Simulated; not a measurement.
# ZrN/AlN/Zr: conductance against the thickness of the layer, part 3 of 3

Wanted: T(E), the conductance and its decay constant for ZrN/AlN/Zr. The lower electrode is ZrN rock salt(111), the upper one Zr hcp(0001); the barrier is AlN wurtzite(0001) (whole bilayers). In the first transport cell, after relaxation, the nearest pair of electrode and barrier is Zr–N at 2.17 Å, along the normal, at the lower face and Zr–N at 2.87 Å, along the normal, at the upper one. All share a net of side 3.253 Å, which strains the lower electrode by +0.0 %, the upper one by +0.7 % and the barrier by +3.9 %, against typed lattice constants near PBE's. The first steps treat the bulk electrodes alone.

PBE DFT, plane waves, PAW files (the session's first sound run).

So far, transmission at the Fermi level (a spin, zone mean): step 5 (T(E) of the junction) 0.00126; step 6 (conductance on a fine mesh, atomic planes in the barrier 4, gap between the …) 0.0390; step 7 (conductance on a fine mesh, 34 atoms) 0.00173; step 8 (conductance, atomic planes in the barrier 12, gap between the electrodes 17.23 Å) 1.1e-4. Also channels of the lower lead: step 5 1.38; step 7 1.35.

## 10. Comparing the runs

Times are for 4 threads of Intel Xeon Platinum 8375C at 2.90GHz (Ice Lake), shared host. The runs compared:

| no. | gap between the electrodes (Å) | junction conductance (S/m²) | resistance-area product beyond the leads (Ω um²) | time | memory (GiB) |
| --- | --- | --- | --- | --- | --- |
| 1 | 7.45 | 3.59e13 | 0.02654 | 4.5 min | 3.0 |
| 2 | 12.34 | 2.52e12 | 0.3957 | 5.2 min | 3.3 |
| 3 | 17.23 | 2.35e11 | 4.253 | 5.9 min | 3.7 |
| 4 | 22.12 | 2.08e10 | 47.98 | 6.4 min | 4.1 |

The runs together. Transmission, zone mean against energy, zero at the Fermi level:

```csv
energy (eV),7.45,12.34,17.23,22.12
-0.260,0.0175,2.0e-4,2.8e-6,9.0e-8
-0.223,0.0153,2.7e-4,7.6e-6,3.5e-7
-0.185,0.0170,4.1e-4,1.6e-5,7.7e-7
-0.147,0.0231,6.7e-4,2.6e-5,1.2e-6
-0.110,0.0275,8.8e-4,4.1e-5,2.2e-6
-0.072,0.0345,0.00144,8.3e-5,5.5e-6
-0.035,0.0357,0.00165,1.1e-4,7.6e-6
0.003,0.0390,0.00173,1.1e-4,7.7e-6
0.040,0.0511,0.00427,3.9e-4,3.5e-5
0.077,0.0579,0.00407,3.4e-4,3.1e-5
0.115,0.0649,0.00370,2.9e-4,2.6e-5
0.152,0.0719,0.00347,2.6e-4,2.2e-5
0.190,0.0809,0.00335,2.3e-4,2.1e-5
0.228,0.0805,0.00337,2.2e-4,1.9e-5
0.265,0.100,0.00369,2.1e-4,1.8e-5
```

## 11. Decay with thickness

This step: Fit of the logarithm of the conductance against the barrier's thickness, from PBE DFT, plane waves, PAW files.

No new run: the logarithm is fitted against the thickness.

Numbers from this step:

* decay constant of the conductance: 0.51 Å⁻¹
* r.m.s. misfit of ln G: 0.07

From the end points alone, β = ln(3.59e+13 / 2.08e+10) / 14.67 Å = 7.45 / 14.67 Å = 0.51 Å⁻¹. One end point carries an error estimate of 119 %; a factor of 2.2 on it would move β by 0.05 Å⁻¹.

## 12. A check of the settings, 34 atoms

This step: PBE DFT, plane waves, PAW files; ballistic transmission by layer matching between semi-infinite leads; changed: scf.mixing.algorithm = "anderson", scf.mixing.beta = 0.05.

System of this step: ZrN/AlN/Zr. The cell holds 34 atoms: 19 Zr, 11 N and 4 Al. Cell: a = 3.253 Å, b = 3.253 Å, c = 70.438 Å, α = 90.0°, β = 90.0°, γ = 120.0°. Regions: left electrode, 15 atoms (8 Zr and 7 N); barrier, 8 atoms (4 N and 4 Al); right electrode, 11 atoms (11 Zr). Vacuum lies along c.

This run repeats an earlier one, its twin (the spectrum run, 8 atomic planes between the electrodes), with two settings changed (scf.mixing.algorithm, scf.mixing.beta; files written aside). It is meant to test whether the numerical route changes the result or only the time. Where the input is shown as a difference, that is against the step before, not the twin.

Contents of input.yaml:

```yaml
crystal:
  lattice:
    - [3.253, 0.0, 0.0]
    - [-1.6265, 2.8171806385, 0.0]
    - [0.0, 0.0, 70.4379615103]
  atoms:
    - { symbol: Zr, position: [0.33333333, 0.66666667, 0.0993782309] }
    - { symbol: "N", position: [0.66666667, 0.33333333, 0.1181893095] }
    - { symbol: Zr, position: [0.0, 0.0, 0.1370003881] }
    - { symbol: "N", position: [0.33333333, 0.66666667, 0.1558114667] }
    - { symbol: Zr, position: [0.66666667, 0.33333333, 0.1746225453] }
    - { symbol: "N", position: [0.0, 0.0, 0.1934336238] }
    - { symbol: Zr, position: [0.33333333, 0.66666667, 0.2122447024] }
    - { symbol: "N", position: [0.66666667, 0.33333333, 0.231055781] }
    - { symbol: Zr, position: [0.0, 0.0, 0.2498668596] }
    - { symbol: "N", position: [0.33333333, 0.66666667, 0.2686779382] }
    - { symbol: Zr, position: [0.66666667, 0.33333333, 0.2874890168] }
    - { symbol: "N", position: [0.0, 0.0, 0.3063000954] }
    - { symbol: Zr, position: [0.33333333, 0.66666667, 0.325111174] }
    - { symbol: "N", position: [0.66666667, 0.33333333, 0.3439222526] }
    - { symbol: Zr, position: [0.0, 0.0, 0.359973405] }
    - { symbol: "N", position: [0.0, 0.0, 0.3908119665] }
    - { symbol: Al, position: [0.33333333, 0.66666667, 0.3976220523] }
    - { symbol: "N", position: [0.33333333, 0.66666667, 0.4249123086] }
    - { symbol: Al, position: [0.0, 0.0, 0.4322753586] }
    - { symbol: "N", position: [0.0, 0.0, 0.4596077151] }
    - { symbol: Al, position: [0.33333333, 0.66666667, 0.4670467985] }
    - { symbol: "N", position: [0.33333333, 0.66666667, 0.4943457397] }
    - { symbol: Al, position: [0.0, 0.0, 0.5020439526] }
    - { symbol: Zr, position: [0.33333333, 0.66666667, 0.535155873] }
    - { symbol: Zr, position: [0.0, 0.0, 0.5716445021] }
    - { symbol: Zr, position: [0.33333333, 0.66666667, 0.6081975318] }
    - { symbol: Zr, position: [0.0, 0.0, 0.6447505614] }
    - { symbol: Zr, position: [0.33333333, 0.66666667, 0.6813035911] }
    - { symbol: Zr, position: [0.0, 0.0, 0.7178566208] }
    - { symbol: Zr, position: [0.33333333, 0.66666667, 0.7544096505] }
    - { symbol: Zr, position: [0.0, 0.0, 0.7909626801] }
    - { symbol: Zr, position: [0.33333333, 0.66666667, 0.8275157098] }
    - { symbol: Zr, position: [0.0, 0.0, 0.8640687395] }
    - { symbol: Zr, position: [0.33333333, 0.66666667, 0.9006217691] }
kpoints:
  mp_grid: { grid: [12, 12, 1] }
scf:
  occupations: { method: fermi_dirac, width: 0.1 }
  max_iter: 150
  mixing: { algorithm: anderson, beta: 0.05 }
hamiltonian:
  xc: pbe
output:
  transmission:
    kmesh: [12, 12]
    e_range: [-4, 2]
    de: 0.1
    leads: [[6, 8], [28, 30]]
  dos: { projected: true, e_range: [-6, 5], de: 0.05 }
  write_potential: true
  write_density: true
  volumetric_format: npy
```

The run is started by

```console
dft run input.yaml --threads 4 --pin off --max-ram 12288MiB --backend cpu --events-out ev --progress --plain --runs-dir out
```

Wall time 3.2 min (4 threads of Intel Xeon Platinum 8375C at 2.90GHz (Ice Lake), shared host); peak memory 3.9 GiB; 12 min of CPU time.

This step gave:

- free energy: -85899.2126 eV
- Fermi energy: 11.21 eV
- transmission at the Fermi level (a spin, zone mean): 0.001256
- channels of the lower lead: 1.375
- channels of the upper lead: 0.7778

One spin. Table of transmission, zone mean by energy, zero at the Fermi level:

| energy (eV) | transmission, zone mean |
| --- | --- |
| -4.00 | 0.0485 |
| -3.80 | 0.0391 |
| -3.70 | 0.0470 |
| -3.60 | 0.0167 |
| -3.40 | 0.0276 |
| -3.20 | 0.00701 |
| -3.00 | 0.00264 |
| -2.90 | 0.00785 |
| -2.80 | 0.00264 |
| -2.60 | 4.6e-4 |
| -2.30 | 0.00209 |
| -2.10 | 0.00186 |
| -1.90 | 4.1e-4 |
| -1.70 | 1.0e-4 |
| -1.50 | 1.1e-4 |
| -1.30 | 9.3e-4 |
| -1.10 | 4.7e-4 |
| -0.90 | 3.2e-4 |
| -0.70 | 3.0e-4 |
| -0.50 | 4.1e-4 |
| -0.30 | 1.1e-4 |
| -0.10 | 7.7e-4 |
| 0.00 | 0.00126 |
| 0.10 | 0.00399 |
| 0.30 | 0.00315 |
| 0.60 | 0.00239 |
| 0.80 | 0.00230 |
| 1.00 | 0.00236 |
| 1.20 | 0.00240 |
| 1.40 | 9.9e-4 |
| 1.60 | 2.4e-4 |
| 1.80 | 5.5e-4 |
| 2.00 | 0.00534 |

One spin. Open channels, zone mean against energy, zero at the Fermi level:

```csv
energy (eV),lower lead,upper lead
-4.00,1.40,0.257
-3.70,0.938,0.257
-3.40,0.625,0.382
-3.10,0.167,0.424
-2.90,0.208,0.708
-2.60,0.104,0.792
-2.30,0.271,0.833
-2.00,0.396,0.826
-1.70,0.438,0.576
-1.40,0.729,0.743
-1.10,0.729,1.05
-0.90,0.812,1.52
-0.60,1.02,1.48
-0.30,1.21,0.354
0.00,1.38,0.778
0.30,1.46,1.25
0.60,1.71,1.28
0.90,1.71,1.24
1.10,1.88,1.06
1.40,2,1.43
1.70,1.72,1.10
2.00,2.06,1.03
```

Transmission over k1 and k2. At 0.0000 eV from the Fermi level.

Ten even steps from '0' (0.00 × 1e-2) to '9' (2.09 × 1e-2):
```
000000000000
000000000000
000000000000
000000000000
000009900000
000009090000
000000990000
000000000000
000000000000
000000000000
000000000000
000000000000
```
Columns: k1 (b1) from -0.5 to 0.417; rows upwards: k2 (b2) from -0.5 to 0.417.

Open channels of the lower lead over k1 and k2. At 0.0000 eV from the Fermi level.

Ten even steps from '_' (0.00) to '@' (3.00):
```
------****--------------
--------**----------__--
****----****----****----
--******--**--******----
------****@@@@****------
----------@@@@@@--------
--------****@@@@****----
------******--**--******
**----****----****----**
----__----------**------
----------------****----
------**----------**----
```
Columns: k1 (b1) from -0.5 to 0.417; rows upwards: k2 (b2) from -0.5 to 0.417.

Open channels of the upper lead over k1 and k2. At 0.0000 eV from the Fermi level.

Ten even steps from '0' (0.00) to '9' (2.00):
```
000000009999
900000009999
900000000999
900099900099
000099990000
000099099000
000009999000
999000999000
999900000000
999990000000
099990000000
009990009990
```
Columns: k1 (b1) from -0.5 to 0.417; rows upwards: k2 (b2) from -0.5 to 0.417.

Projected DOS an atom over height of the atomic layer and energy from the Fermi level. Layers: Zr N Zr N Zr N Zr N Zr N Zr N Zr N Zr N Al N Al N Al N Al Zr Zr Zr Zr Zr Zr Zr Zr Zr Zr Zr; projections on atoms miss part of the total, and the computed bands can run out at the top of the range; a column is the mean of 3 neighbouring layers, the last of those left over.

Ten even steps from '0' (0.00 states/eV) to '9' (2.45 states/eV), each cell a mean:
```
312120014444
212120016765
211110027777
211110026657
211120015669
311020013238
201110025546
201010026566
100010025545
100010023443
000000025554
000000015554
000001114442
000005212321
000004321110
021203220000
122312220000
333423220000
576842110000
565551110000
343452110000
111121000000
```
Columns: height of the atomic layer (Å) from 8.33 to 63.4 (not evenly spaced); rows upwards: energy from the Fermi level (eV) from -6 to 1.85.

The transmission at the Fermi level, both spins, is 0.00251 against 0.00251 in the twin: no change within 1 %, at 1.3 times the CPU time.

## 13. The same cell, other settings, 30 atoms

This step: PBE DFT, plane waves, PAW files; ballistic transmission by layer matching between semi-infinite leads; changed: output.transmission.kpoints = null, output.transmission.kmesh = [1, 1].

System of this step: ZrN/AlN/Zr. The cell holds 30 atoms: 19 Zr, 9 N and 2 Al. Cell: a = 3.253 Å, b = 3.253 Å, c = 65.547 Å, α = 90.0°, β = 90.0°, γ = 120.0°. Regions: left electrode, 15 atoms (8 Zr and 7 N); barrier, 4 atoms (2 N and 2 Al); right electrode, 11 atoms (11 Zr). Vacuum lies along c.

This run repeats an earlier one, its twin (the conductance run, 4 atomic planes between the electrodes), with one setting changed (output.transmission.kmesh; files written aside). The setting was drawn as a possible misstep, on purpose. Where the input is shown as a difference, that is against the step before, not the twin.

Contents of input.yaml:

```yaml
crystal:
  lattice:
    - [3.253, 0.0, 0.0]
    - [-1.6265, 2.8171806385, 0.0]
    - [0.0, 0.0, 65.5472121676]
  atoms:
    - { symbol: Zr, position: [0.33333333, 0.66666667, 0.1067932528] }
    - { symbol: "N", position: [0.66666667, 0.33333333, 0.127007904] }
    - { symbol: Zr, position: [0.0, 0.0, 0.1472225552] }
    - { symbol: "N", position: [0.33333333, 0.66666667, 0.1674372064] }
    - { symbol: Zr, position: [0.66666667, 0.33333333, 0.1876518576] }
    - { symbol: "N", position: [0.0, 0.0, 0.2078665087] }
    - { symbol: Zr, position: [0.33333333, 0.66666667, 0.2280811599] }
    - { symbol: "N", position: [0.66666667, 0.33333333, 0.2482958111] }
    - { symbol: Zr, position: [0.0, 0.0, 0.2685104623] }
    - { symbol: "N", position: [0.33333333, 0.66666667, 0.2887251135] }
    - { symbol: Zr, position: [0.66666667, 0.33333333, 0.3089397647] }
    - { symbol: "N", position: [0.0, 0.0, 0.3291544159] }
    - { symbol: Zr, position: [0.33333333, 0.66666667, 0.3493690671] }
    - { symbol: "N", position: [0.66666667, 0.33333333, 0.3695837183] }
    - { symbol: Zr, position: [0.0, 0.0, 0.3868325137] }
    - { symbol: "N", position: [0.0, 0.0, 0.4199720682] }
    - { symbol: Al, position: [0.33333333, 0.66666667, 0.4272902827] }
    - { symbol: "N", position: [0.33333333, 0.66666667, 0.4566167782] }
    - { symbol: Al, position: [0.0, 0.0, 0.4648893867] }
    - { symbol: Zr, position: [0.33333333, 0.66666667, 0.5004719248] }
    - { symbol: Zr, position: [0.0, 0.0, 0.5396831219] }
    - { symbol: Zr, position: [0.33333333, 0.66666667, 0.5789635247] }
    - { symbol: Zr, position: [0.0, 0.0, 0.6182439275] }
    - { symbol: Zr, position: [0.33333333, 0.66666667, 0.6575243303] }
    - { symbol: Zr, position: [0.0, 0.0, 0.6968047331] }
    - { symbol: Zr, position: [0.33333333, 0.66666667, 0.7360851359] }
    - { symbol: Zr, position: [0.0, 0.0, 0.7753655388] }
    - { symbol: Zr, position: [0.33333333, 0.66666667, 0.8146459416] }
    - { symbol: Zr, position: [0.0, 0.0, 0.8539263444] }
    - { symbol: Zr, position: [0.33333333, 0.66666667, 0.8932067472] }
kpoints:
  mp_grid: { grid: [12, 12, 1] }
scf:
  occupations: { method: fermi_dirac, width: 0.1 }
  max_iter: 150
hamiltonian:
  xc: pbe
output:
  transmission:
    kmesh: [1, 1]
    e_range: [-0.26, 0.27]
    de: 0.0375
    leads: [[6, 8], [24, 26]]
```

It took 10 min on 4 threads; peak memory 11 GiB.

The run was cut off at the time limit after its SCF cycle had converged; no result of it is taken.

The fault put into the input: one point across the current (output.transmission.kmesh = [1, 1]).

## 14. Results

- 1/G at 7.45 Å gap: 0.0279 Ω um²
- 1/G at 22.1 Å gap: 48.0 Ω um²
- decay constant β: 0.51 Å⁻¹

In words: A fit of ln G against d gives β = 0.51 Å⁻¹, and step by step the slopes are 0.54, 0.49 and 0.50 Å⁻¹. They agree within a fifth, so G falls as one exponential, by a factor of ten every 4.5 Å. At the Fermi level the layers of the barrier in the wide-window run (8 planes) hold from 0.0083 to 0.18 states an eV and atom. A semilocal functional narrows gaps, which tends to make the decay too slow. The program's largest error estimate on these conductances is 119 %, from the mesh across the current, in the run that gave 2.1e10 S/m², so that value may be off by a large factor, and what is derived from it shares the doubt. In 4 of these 4 runs a lead's potential steps by more than 25 meV, which the program flags as too much. No spin-orbit coupling, phonons, disorder or image charges enter; the interfaces are ordered, one cell wide and lattice-matched by strain. Semilocal gaps are too small, which can bring a band edge of the barrier nearer to the Fermi level than it is.

[Logs are printed without paths, hosts, clocks, repeated set-up lines and the standing remarks that a program may print on its own settings, such as how far it seeks lower states.]

[Hosts, paths, dates, database ids (printed as entryN), source tags and the programs' standing remarks are cut or masked in the printed files.]
